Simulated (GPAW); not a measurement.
Entries from a set of simulations; values are calculated unless marked as measured.

```
Settings that the conductance of a Mn chain with one N atom in line needs
1.0
     9.00000    0.00000    0.00000
     0.00000    9.00000    0.00000
     0.00000    0.00000   31.05180
Mn N
12 1
Direct
  0.50000 0.50000 0.04026
  0.50000 0.50000 0.12077
  0.50000 0.50000 0.20128
  0.50000 0.50000 0.28179
  0.50000 0.50000 0.36230
  0.50000 0.50000 0.44281
  0.50000 0.50000 0.55719
  0.50000 0.50000 0.63770
  0.50000 0.50000 0.71821
  0.50000 0.50000 0.79872
  0.50000 0.50000 0.87923
  0.50000 0.50000 0.95974
  0.50000 0.50000 0.50000
# method: GPAW LCAO, PAW setups; Landauer transmission from Green's functions with principal layers (ASE), zero bias (and 1 further level or step)
# program: GPAW 26.7.0
# settings of one run: szp(dzp) basis, PBE, grid spacing 0.18 Å, smearing width 0.1 eV, energies (-2, 2, 0.05) eV, broadening 0.0001 eV, 1×1×3 SCF mesh, 11 k-points along the leads, period 10 Å, temperature 300 K, bias (0.1, 0.2, 0.5, 1, 1.5, 2) V, collinear spin, starting moments on Mn, summing to 48 μB
# cost: 16 runs, 66 min in all on 1 thread of Arm Neoverse V1, shared host (the runs of this entry)
# notes: The geometry was built from estimated bond lengths and not relaxed, so the numbers describe this model structure. The currents use the zero-bias T(E) throughout, which holds only while the bias is small against the distance to the nearest feature. One magnetic start was tried; another order may lie lower. Within about eight thermal energies of the Fermi level ln T(E) bends sharply from one computed energy to the next, or the lead’s channel count changes, so the thermal averages, above all the thermopower, rest on an interpolation that may be rough.
# conductance at the base settings: 0.527 G₀
# range over the periods in a principal layer (2 to 5): 0.187 to 0.527 G₀
# range over the grid spacing (0.14 to 0.3 Å): 0.503 to 0.532 G₀
# range over the broadening (1.0e-6 to 0.05 eV): 0.283 to 0.528 G₀
# range over the k-points along the junction cell (1 to 6): 0.525 to 0.527 G₀
```

[Logs are printed without paths, hosts, clocks, repeated set-up lines and the standing remarks that a program may print on its own settings, such as how far it seeks lower states.]

[Hosts, paths, dates, database ids (printed as entryN), source tags and the programs' standing remarks are cut or masked in the printed files.]
